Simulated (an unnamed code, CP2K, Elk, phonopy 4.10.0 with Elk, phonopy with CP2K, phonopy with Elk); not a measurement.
# MgIF (P3m1): modes at Γ in several programs, part 2 of 2

Is this structure of MgIF (P3m1) stable at the zone centre, and do the programs agree?

unnamed code; DFT LDA, scalar-relativistic, plane waves, PAW (first level; the others are named where they enter).

So far. Step 2 (A probe with smearing): A gap of 2.8 eV opens on this mesh, so the crystal is taken as an insulator; the start stands at 11 GPa. Step 5 (Tight relaxation): The pressure is down to 0.009 GPa, small enough for phonons.

The structure was built from a prototype and need not be the compound's stable phase.

**6. Linear response in the unnamed code**

Linear response needs no supercell and no finite shift, so it serves as the reference. The response to a field is asked too, for the Born charges and infrared strengths.

File input.yaml:

```yaml
crystal:
  lattice:
    - [3.6640514132, 0.0, 0.0]
    - [-1.8320257066, 3.1731616046, 0.0]
    - [0.0, 0.0, 4.9357499316]
  atoms:
    - { symbol: Mg, position: [0.0, 0.0, 0.1011496933] }
    - { symbol: F, position: [0.3333333333, 0.6666666667, 0.1941178535] }
    - { symbol: I, position: [0.6666666667, 0.3333333333, 0.7047324533] }
kpoints:
  mp_grid: { grid: [9, 9, 6] }
hamiltonian:
  xc: lda
scf:
  occupations: { method: fixed }
output:
  eigenvalues: true
phonons:
  method: dfpt
  dielectric: true
  rigid_motions: translations
```

The run is started by

```sh
dft run input.yaml --threads 2 --pin off --max-ram 5120MiB --backend cpu --events-out ev --progress --plain --runs-dir out
```

Numbers of over 12 decimals in the logs are rounded to 6 here.

What it wrote:

```text
[...]
Crystal: 3 atoms, lattice volume = 57.386 Å³
Basis set: ecut = 420 eV, 1133 PW (Γ), exchange–correlation on 50×50×72 points (8 copies of the dense FFT grid, shifted against one another)
Bands: 21, of which v1, the nominal top of the filled ones, is band 17 counted from 1 (16 counted from 0)
Symmetry: 6 space group operations
k-points: 140 of 486 (irreducible under 2 space group operations, time reversal used)
[...]
SCF iter   1: F=—  HF=-10054.349947 eV  |F-HF|=—  |Δ(HF+E_count)|=         —  Δρ=1.26e-2  dr2=6.20e-2  ethr=1.77e-3  ⟨swp⟩=5.1  Hψ=13134  notcnv=0  defer=277
[...]
SCF iter   9: F=-10054.330563 eV  HF=-10054.330563 eV  |F-HF|=0.00e0  |Δ(HF+E_count)|=  5.82e-11  Δρ=1.45e-7  dr2=1.45e-11  ethr=1.00e-12  ⟨swp⟩=11.1  Hψ=19920  notcnv=0
SCF 1 converged in 9 iterations: F = -10054.330563 eV  dr2 = 1.45e-11
[...]
NSCF: frozen V_eff on 24 k-points
DFPT response loops at Γ: preconditioner auto → Resta (q_TF=auto, 2.500 Å⁻¹)  ε∞=9.8 (no band partly filled); β = 1.00, the filter's whole step (`scf.mixing.beta` (0.50) is not read by the response loops at its default; to damp them type it under 1.00, their step now; it binds the ground state too); Broyden in place of MSR1
── the response to a field inside a basis, on 14×14×10 k-points: an SCF that follows is theirs, and a resumed run solves both again ──
Bands: 18, of which v1, the nominal top of the filled ones, is band 17 counted from 1 (16 counted from 0)
k-points: 525 of 1960 (irreducible under 2 space group operations, time reversal used)
[...]
Eigensolver: Dense (525 Hₖ)
SCF iter   1: F=—  HF=-10054.332029 eV  |F-HF|=—  |Δ(HF+E_count)|=         —  Δρ=5.35e-4  dr2=2.86e-5  ethr=1.00e-1
[...]
SCF iter   4: F=-10054.332015 eV  HF=-10054.332015 eV  |F-HF|=1.43e-9  |Δ(HF+E_count)|=   4.75e-7  Δρ=4.30e-6  dr2=6.01e-9  ethr=3.56e-9
SCF 1 converged in 4 iterations: F = -10054.332015 eV  dr2 = 6.01e-9
[...]
WARN: field response: ε∞ stands inside a basis, on 14×14×10 points; the force constants stand on the 9×9×6 k-mesh, whose period is 13.21 times the interband length at k = (0.0000, 0.0000, 0.0000), direct gap 0.663 eV, under 14: take them and everything formed from them as unconverged, and compare with a denser kpoints.mp_grid
SCF converged after 9 iterations
Free energy (F): -10054.330563 eV
[...]
Internal energy: -10054.330563 eV  (E = F + TS)
E sigma→0 (E₀):  -10054.330563 eV
Fermi energy:    8.226660 eV
[...]
--- Band table (eV; the first three rows and the last of 140) ---
  k-point 0: bands = [... 13 lower, 2.1543, 5.7784, 8.1829, 8.1829, 8.8456, 13.6061, 16.1118, 16.1118]
  k-point 1: bands = [... 13 lower, 2.1579, 5.1763, 8.1937, 8.1937, 9.6821, 13.6982, 16.0590, 16.0590]
  k-point 2: bands = [... 13 lower, 2.3739, 4.1723, 8.2156, 8.2156, 11.3137, 13.8855, 15.9752, 15.9752]
  k-point 139: bands = [... 13 lower, 2.3436, 4.6820, 5.5027, 6.2542, 11.1425, 14.3699, 15.0678, 15.6219]
--- Phonons (Γ-DFPT): 6 representative perturbations + reference, on 140 of 486 k-points (Σ response iterations 19) ---
  k mesh reduced under 2 symmetry operations, with k and −k counted as one. Each operation leaves every solved perturbation unchanged. A smaller set is not considered because the run solves the response to a homogeneous field
  ASR residual: 7.082e-5 → 0.000e0 eV/Å²; symmetrization residual: 1.382e-5 eV/Å²
  ASR residual per site (eV/Å²): 7.08e-5 5.96e-5 3.52e-5
  Γ frequencies (cm⁻¹): 0.00 0.00 0.00 124.41 124.41 169.47 169.47 173.17 260.52
  ε∞ (high-frequency dielectric tensor):
        4.746649    -0.000000    -0.000000
       -0.000000     4.746649     0.000000
       -0.000000     0.000000     4.160858
  ε⁰ (static dielectric tensor: ions relaxed, cell fixed):
       16.630075     0.000000    -0.000000
        0.000000    16.630075    -0.000000
       -0.000000    -0.000000    13.839510
  ε⁰ − ε∞ (ionic part):
       11.883426     0.000000    -0.000000
        0.000000    11.883426    -0.000000
       -0.000000    -0.000000     9.678652
  softest optical mode at Γ: 124.41 cm⁻¹; the repairs (sum rule, projections) moved no ω² at Γ by more than (1.62 cm⁻¹)²
  Born effective charges Z* (e; rows j = field, columns β = displacement):
    site 0:
         2.38689   -0.00000   -0.00000
        -0.00000    2.38689    0.00000
        -0.00000    0.00000    2.73309
    site 1:
        -1.40501   -0.00000   -0.00000
        -0.00000   -1.40501   -0.00000
        -0.00000   -0.00000   -1.58004
    site 2:
        -0.98188    0.00000    0.00000
         0.00000   -0.98188   -0.00000
         0.00000   -0.00000   -1.15305
  Z* charge neutrality: 7.492e-4 e pre-enforcement
  solved inside a basis spanned on kpoints, on 14×14×10 k-points, its susceptibility summed on 18×18×12: ε∞ is read to err by 1.6e-2, Z* by 1.9e-2 e (field_mesh: kpoints solves on kpoints); Z* is corrected for what the basis lacks
  optical modes at Γ without the LO–TO term, one row a degenerate level:
      ω (cm⁻¹)  modes    IR ((D/Å)²/amu)
        124.41      2             2.8112
        169.47      2            13.1496
        173.17      1             5.7870
        260.52      1             4.5768
  optical modes at Γ + LO–TO along q̂ = [1.0000, 0.0000, 0.0000]:
      ω (cm⁻¹)  modes    IR ((D/Å)²/amu)
        124.41      1             1.4056
        132.11      1             0.0396
        169.47      1             6.5748
        173.17      1             5.7870
        260.52      1             4.5768
        298.72      1             7.9408
  optical modes at Γ + LO–TO along q̂ = [0.0000, 1.0000, 0.0000]:
      ω (cm⁻¹)  modes    IR ((D/Å)²/amu)
        124.41      1             1.4056
        132.11      1             0.0396
        169.47      1             6.5748
        173.17      1             5.7870
        260.52      1             4.5768
        298.72      1             7.9408
  optical modes at Γ + LO–TO along q̂ = [0.0000, 0.0000, 1.0000]:
      ω (cm⁻¹)  modes    IR ((D/Å)²/amu)
        124.41      2             2.8112
        169.47      2            13.1496
        217.47      1             0.4160
        378.34      1             9.9478
```

The job ended after 2.3 min (2 threads of Intel Xeon 6975P-C (Granite Rapids), shared host; peak memory 2.2 GiB; 4.5 min of CPU time).

Numbers from this step:

```yaml
sum_rule_residual_before_enforcement: 7.08e-5 eV/Å²
miss_of_the_charge_sum_rule: 7.49e-4 e
estimated_error_of_the_dielectric_tensor: 0.01590
estimated_error_of_the_born_charges: 0.01921 e
highest_optical_zone_centre_mode_no_lo_to_term: 260.5 cm⁻¹
lowest_optical_zone_centre_mode: 124.4 cm⁻¹
mean_high_frequency_dielectric_constant: 4.551
largest_born_charge_in_size_third_of_the_trace: 2.502 e
mean_static_dielectric_constant: 15.70
highest_mode_moved_by_the_lo_to_term: 378.3 cm⁻¹
```

No LO-TO term; unit eigenvectors of the mass-weighted matrix. The modes at Γ (shares of kinetic energy by element, %):

```csv
mode,frequency (cm⁻¹),Mg %,F %,I %
1,0.0,14,11,75
2,0.0,14,11,75
3,0.0,14,11,75
4,124.4,53,22,25
5,124.4,53,22,25
6,169.5,32,67,0
7,169.5,32,67,0
8,173.2,80,1,19
9,260.5,6,88,7
```

Displacements in mode 4 (124.4 cm⁻¹), the largest set to 1:
```
Mg1  0.00  1.00  0.00
F2   0.00  0.72  0.00
I3   0.00 -0.30  0.00
```

Displacements in mode 9 (260.5 cm⁻¹), the largest set to 1:
```
Mg1  0.00  0.00 -0.23
F2   0.00  0.00  1.00
I3   0.00  0.00 -0.11
```

Transverse modes. Infrared lines, with heights relative to the strongest:

```csv
position (cm⁻¹),label,"IR intensity ((D/Å)²/amu), degenerate modes summed, relative"
124,E,21
170,E,100
173,A1,44
260,A1,35
```

The lowest optical mode at Γ lies at 124 cm⁻¹.

**7. Relaxing the atoms, Elk LDA**

The cell is kept, and the atoms are brought to rest at this level, so that the force constants belong to its own geometry. An all-electron basis needs no pseudopotential; its forces carry a basis error.

This step: DFT LDA, all-electron LAPW, scalar-relativistic valence (Elk 11.2.3 (patched)).

File relax.py:

```python
import os
import numpy as np
from ase.io import read, write
from ase.calculators.elk import ELK, ElkProfile
from ase.constraints import FixSymmetry
from ase.optimize import BFGS

def calculator(label):
    return ELK(profile=ElkProfile(command='elk', sppath=os.path.abspath('species') + '/'), directory=label, tasks=[0], xctype=3, ngridk=np.array((9, 9, 6)),
               rgkmax=7.0, gmaxvr=14.0, lmaxo=8, lmaxapw=10, stype=3, swidth=0.00037, epspot=1e-8, epsengy=1e-6, maxscl=200, mixtype=3, nempty=6)

atoms = read('POSCAR')
atoms.set_constraint(FixSymmetry(atoms, symprec=1e-3))
atoms.calc = calculator('relax')
opt = BFGS(atoms, trajectory='relax.traj')
if not opt.run(fmax=0.01, steps=80):
    raise RuntimeError('relaxation not converged')
print('cell', atoms.cell.cellpar().round(4), 'volume per atom', round(atoms.get_volume() / len(atoms), 4))
```

File POSCAR:

```
Mg F  I 
 1.0000000000000000
     3.6640514132265873   -0.0000000000288694   -0.0000000000000000
    -1.8320257065882921    3.1731616046409332    0.0000000000000000
    -0.0000000000000000   -0.0000000000000000    4.9357499315729267
 Mg  F   I  
   1   1   1
Direct
  0.0000000000000000  0.0000000000000000  0.1011496933260811
  0.3333333333333332  0.6666666666666665  0.1941178534713433
  0.6666666666666664  0.3333333333333333  0.7047324533025755
```

The run is started by

```sh
OMP_NUM_THREADS=2 python relax.py
```

What it wrote:

```text
[clock times left out]
Step          Energy          fmax
BFGS:    0  -201699.021882        0.046167
BFGS:    1  -201699.021785        0.042446
BFGS:    2  -201699.022422        0.015894
BFGS:    3  -201699.022488        0.014719
BFGS:    4  -201699.022761        0.000202
cell [  3.6641   3.6641   4.9357  90.      90.     120.    ] volume per atom 19.1287
```

The steps of the relaxation:

```csv
step,energy less that of the first step (eV),largest force (eV/Å)
1,0.0000,0.0462
2,0.0001,0.0424
3,-0.0005,0.0159
4,-0.0006,0.0147
5,-0.0009,0.0002
```

The relaxed structure:

```xyz
3
Lattice="3.6641 0.0000 0.0000 -1.8320 3.1732 0.0000 0.0000 0.0000 4.9357" Properties=species:S:1:pos:R:3 pbc="T T T"
Mg    0.0000    0.0000    0.4897
F     0.0000    2.1154    0.9674
I     1.8320    1.0577    3.4786
```

The free energy falls by 0.3 meV an atom, and the optimiser's largest gradient ends at 2.0e-4 eV/Å.

**8. Forces on displaced atoms, Elk LDA**

At the zone centre all cells move alike, so single atoms of the unit cell are moved, by 0.03 Å along the few directions that symmetry leaves unlike.

File forces.py:

```python
import os
import numpy as np
from ase.io import read, write
from ase.calculators.elk import ELK, ElkProfile
from glob import glob

def calculator(label):
    return ELK(profile=ElkProfile(command='elk', sppath=os.path.abspath('species') + '/'), directory=label, tasks=[0], xctype=3, ngridk=np.array((9, 9, 6)),
               rgkmax=7.0, gmaxvr=14.0, lmaxo=8, lmaxapw=10, stype=3, swidth=0.00037, epspot=1e-8, epsengy=1e-6, maxscl=200, mixtype=3, nempty=6)

forces = []
for name in sorted(glob('POSCAR-*')):
    atoms = read(name, format='vasp')
    atoms.calc = calculator(name.replace('POSCAR', 'disp'))
    forces.append(atoms.get_forces())
    print(name, 'energy', round(atoms.get_potential_energy(), 6), 'eV  largest force', round(float(abs(forces[-1]).max()), 5), 'eV/A', flush=True)
np.save('forces.npy', np.array(forces))
```

File POSCAR:

```
Mg F  I 
 1.0000000000000000
     3.6640514039421830    0.0000000000000000    0.0000000000000000
    -1.8320257019710915    3.1731615965859685    0.0000000000000000
     0.0000000000000000    0.0000000000000000    4.9357499000000002
 Mg  F   I  
   1   1   1
Direct
  0.0000000000000000  0.0000000000000000  0.0992212000000000
  0.3333333333333333  0.6666666666666665  0.1960007000000000
  0.6666666666666666  0.3333333333333333  0.7047781000000000
```

File displace.py:

```python
import phonopy
from phonopy.interface.calculator import read_crystal_structure, write_supercells_with_displacements

cell, info = read_crystal_structure('POSCAR', interface_mode='vasp')
ph = phonopy.Phonopy(cell, supercell_matrix=[1, 1, 1], primitive_matrix='P')
ph.generate_displacements(distance=0.03, is_plusminus=True)
write_supercells_with_displacements('vasp', ph.supercell, ph.supercells_with_displacements)
ph.save('phonopy_disp.yaml')
print(len(ph.supercells_with_displacements), 'displaced supercells of', len(ph.supercell), 'atoms')
```

The run is started by

```sh
python displace.py
OMP_NUM_THREADS=2 python forces.py
```

What it wrote:

```text
POSCAR-001 energy -201699.015972 eV  largest force 0.05727 eV/A
POSCAR-002 energy -201699.019199 eV  largest force 0.06983 eV/A
POSCAR-003 energy -201699.018862 eV  largest force 0.10075 eV/A
POSCAR-004 energy -201699.015497 eV  largest force 0.09724 eV/A
POSCAR-005 energy -201699.021064 eV  largest force 0.1207 eV/A
POSCAR-006 energy -201699.021191 eV  largest force 0.11469 eV/A
```

The largest force components lie between 0.057 and 0.12 eV/Å.

**9. From forces to phonons, Elk LDA**

Forces over shifts give the constants, symmetry fills in the rest, and the drift of the forces is removed so that the acoustic modes vanish at Γ.

File phonons.py:

```python
import numpy as np
import phonopy

ph = phonopy.load('phonopy_disp.yaml', produce_fc=False, is_nac=False)
f = np.load('forces.npy')
ph.forces = f - f.mean(axis=1, keepdims=True)
ph.produce_force_constants()
ph.symmetrize_force_constants()
ph.run_qpoints([[0, 0, 0]])
print('THz', np.round(ph.qpoints.frequencies[0], 3))
ph.set_irreps([0, 0, 0], degeneracy_tolerance=0.05)
ph.show_irreps()
```

The run is started by

```sh
python phonons.py
```

What it wrote:

```text
THz [0.    0.    0.    3.84  3.84  5.374 6.19  6.19  7.741]

-------------------------------
  Irreducible representations
-------------------------------
q-point: [0. 0. 0.]
Point group: 3m
Point group at q-point: 3m

Original rotation matrices:

     1         2         3         4         5         6
 --------  --------  --------  --------  --------  --------
  1  0  0   0 -1  0  -1  1  0   0 -1  0  -1  1  0   1  0  0
  0  1  0   1 -1  0  -1  0  0  -1  0  0   0  1  0   1 -1  0
  0  0  1   0  0  1   0  0  1   0  0  1   0  0  1   0  0  1

Transformation matrix:

 1.000 -0.000  0.000
 0.000  1.000  0.000
 0.000  0.000  1.000

Rotation matrices after transformation matrix:

     E        C3        C3        sgv       sgv       sgv
 --------  --------  --------  --------  --------  --------
  1  0  0   0 -1  0  -1  1  0   0 -1  0  -1  1  0   1  0  0
  0  1  0   1 -1  0  -1  0  0  -1  0  0   0  1  0   1 -1  0
  0  0  1   0  0  1   0  0  1   0  0  1   0  0  1   0  0  1

Character table:

  1 (  -0.000): Not found. Try adjusting tolerance value in IRREPS.
    ( 3,   0.0) ( 0,   0.0) ( 0,   0.0) ( 1,   0.0) ( 1,   0.0) ( 1,   0.0)

  4 (   3.840): E
    ( 2,   0.0) ( 1, 180.0) ( 1, 180.0) ( 0,   0.0) ( 0,   0.0) ( 0,   0.0)

  6 (   5.374): A1
    ( 1,   0.0) ( 1,   0.0) ( 1,   0.0) ( 1,   0.0) ( 1,   0.0) ( 1,   0.0)

  7 (   6.190): E
    ( 2,   0.0) ( 1, 180.0) ( 1, 180.0) ( 0,   0.0) ( 0,   0.0) ( 0,   0.0)

  9 (   7.741): A1
    ( 1,   0.0) ( 1,   0.0) ( 1,   0.0) ( 1,   0.0) ( 1,   0.0) ( 1,   0.0)
```

Numbers from this step:

```
highest optical zone-centre mode (no LO-TO term) : 258.2 cm⁻¹
lowest optical zone-centre mode                  : 128.1 cm⁻¹
```

No LO-TO term; unit eigenvectors of the mass-weighted matrix. The modes at Γ (shares of kinetic energy by element, %):

```csv
mode,frequency (cm⁻¹),Mg %,F %,I %
1,0.0,14,11,75
2,0.0,14,11,75
3,0.0,14,11,75
4,128.1,45,29,25
5,128.1,45,29,25
6,179.3,80,1,19
7,206.5,40,60,0
8,206.5,40,60,0
9,258.2,6,88,7
```

The highest optical mode goes from 260.5 cm⁻¹ in the first level to 258.2 cm⁻¹ in the same cell.

**10. Side by side: unnamed-code LDA and Elk LDA**

Modes are matched by rank at each shared wavevector, so modes of unlike symmetry can be paired where their order differs.

Worked out from the results:

- root-mean-square difference: 20.84 cm⁻¹
- largest difference: 37 cm⁻¹

Mode numbers are those of the first run; the acoustic modes at Γ are left out. Frequencies side by side, by row:

```csv
q (reciprocal lattice),mode,unnamed-code LDA (cm⁻¹),Elk LDA (cm⁻¹)
0 0 0,4,124.4,128.1
0 0 0,5,124.4,128.1
0 0 0,6,169.5,179.3
0 0 0,7,169.5,206.5
0 0 0,8,173.2,206.5
0 0 0,9,260.5,258.2
```

The largest difference on the solved modes is 37.0 cm⁻¹, 14 % of the first level's highest frequency, between 169 and 206 cm⁻¹ as paired by rank.

**11. All levels side by side**

Results are set side by side.

Optical modes at the zone centre, no LO-TO term. Levels:

```csv
level,volume (Å³/atom),highest (cm⁻¹),median (cm⁻¹),lowest optical (cm⁻¹),imaginary modes,CPU time (s)
unnamed-code LDA,19.13,260.5,169.5,124.4,0,269.2
Elk LDA,19.13,258.2,192.9,128.1,0,-
```

The highest mode spans 258.2 to 260.5 cm⁻¹ over the rows.

**12. What came out**

```
space group after relaxation                                   : P3m1
volume per atom                                                : 19.1 Å³
gap on the k-mesh                                              : 0.619 eV
highest and lowest optical mode, unnamed-code LDA                    : 260 and 124 cm⁻¹
highest and lowest optical mode, Elk LDA                       : 258 and 128 cm⁻¹
highest optical zone-centre mode (no LO-TO term) (first level) : 260.5 cm⁻¹
```

In words: With unnamed-code LDA the optical modes of MgIF at the zone centre run from 124 to 261 cm⁻¹, so it is stable at Γ. Without the LO-TO term the highest polar mode is the transverse one. In the first level's cell, Elk LDA misses unnamed-code LDA by 8.0 % of its highest frequency (root mean square). Elk is the one all-electron program here; unnamed-code LDA comes nearest to it, within 8.0 %. The unnamed code's log warns that its response is not converged in the k mesh. Where modes are paired by rank, a crossing of modes can hide larger changes than these shares show. Run on this crystal but set aside and not shown: CP2K LDA DZVP-MOLOPT-SR-GTH (Gaussian sets with semicore s-block shells gave wrong forces in tests; it missed the first level by 278 % in the root mean square). No row of the table has an imaginary mode at the zone centre; other wavevectors were not solved. No LO-TO term was added to the displaced-cell results, so polar modes near Γ lack their splitting. These are harmonic frequencies at zero temperature: anharmonic shifts and linewidths and thermal expansion are left out. Spin-orbit coupling is left out, which can matter for the heavy elements here. The unnamed code's log warns that force constants on this k mesh are to be taken as unconverged. The structure is a hypothetical one, built on a prototype.

[Host names and launcher messages were left out of these logs when they were recorded.]

[Logs are printed without paths, hosts, clocks, repeated set-up lines and the standing remarks that a program may print on its own settings, such as how far it seeks lower states.]

[Hosts, paths, dates, database ids (printed as entryN), source tags and the programs' standing remarks are cut or masked in the printed files.]
